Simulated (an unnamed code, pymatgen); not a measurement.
**From a powder pattern to the unit cell**

Radiation: X-rays of λ = 1 Å. One phase. Its formula is Ba3V. Its calculated density is 4.73 g/cm³.

The pattern is calculated, not measured: kinematic powder X-ray diffraction, neutral independent atoms without anomalous dispersion, Lorentz-polarisation factor of an unpolarised beam without monochromator (pymatgen; no thermal factor). Listed are the 25 strongest lines between 1° and 40°.

```
2θ (°)      I
12.749   13.6
14.492    4.0
16.748   24.0
19.300   23.0
19.347  100.0
22.216    4.2
24.219    2.3
24.257    1.0
25.237    1.3
25.660   15.7
27.063    2.5
29.222   20.6
29.592    3.9
30.351    1.6
31.967    1.3
31.996    1.9
33.785   21.3
33.869    3.2
35.260   23.8
35.287   17.4
38.330    3.9
38.913    0.9
38.987    0.5
39.177    3.1
39.275    4.1
```

Q: What are the crystal system, the lattice parameters and the possible space groups?

A cell with hexagonal axes accounts for every line: 1/d² = 4(h² + hk + k²)/(3a²) + l²/c². Least squares over the listed lines gives 4/(3a²) = 0.021210 and 1/c² = 0.028100 Å⁻².

```
2θ (°)  1/d² obs  hkl  1/d² calc
12.749   0.04931  101    0.04931
14.492   0.06363  110    0.06363
16.748   0.08484  200    0.08484
19.300   0.11240  002    0.11240
19.347   0.11294  201    0.11294
22.216   0.14847  210    0.14847
24.219   0.17603  112    0.17603
24.257   0.17658  211    0.17657
25.237   0.19090  300    0.19089
25.660   0.19724  202    0.19724
27.063   0.21899  301    0.21899
29.222   0.25453  220    0.25452
29.592   0.26087  212    0.26087
30.351   0.27411  103    0.27411
```

(The table shows the first 14 lines; the rest index alike.) Cell: a = 7.9286 Å, c = 5.9655 Å; volume 324.8 Å³.

In the true structure no condition holds for general hkl: the lattice is primitive. Further conditions: hhl: l=2n (conditions on zones mark glide planes, those on rows screw axes). Absences alone leave P31c, P-31c, P6_3mc, P-62c and P6_3/mmc; intensities must choose among them.

Z = ρV/(1.6605 M) = 4.73 × 324.8/(1.6605 × 462.92) = 2.00, so Z = 2.

The pattern was computed from this structure, Ba₃V, P6_3/mmc (no. 194):

```
site  atom       x       y    z
  6h    Ba  0.1763  0.3527  1/4
  2d     V     1/3     2/3  3/4
```

The structure is made up (other elements in a known structure type) and was relaxed with DFT (PBEsol) in that symmetry; it need not be stable.

Measured cost of the runs behind these results (Ba3V), all on 4 threads of Arm Neoverse V2, shared host:

| program | run | level | atoms | k-mesh | cutoff | wall time |
| --- | --- | --- | --- | --- | --- | --- |
| pymatgen | X-ray powder pattern | – | – | – | – | 1.2 s |
| unnamed code | cell relaxation | PBEsol, spin-polarised | 8 | 4×4×5 | 420 eV | 61 s |

[Logs are printed without paths, hosts, clocks, repeated set-up lines and the standing remarks that a program may print on its own settings, such as how far it seeks lower states.]

[A formula made up here can match a known compound.]
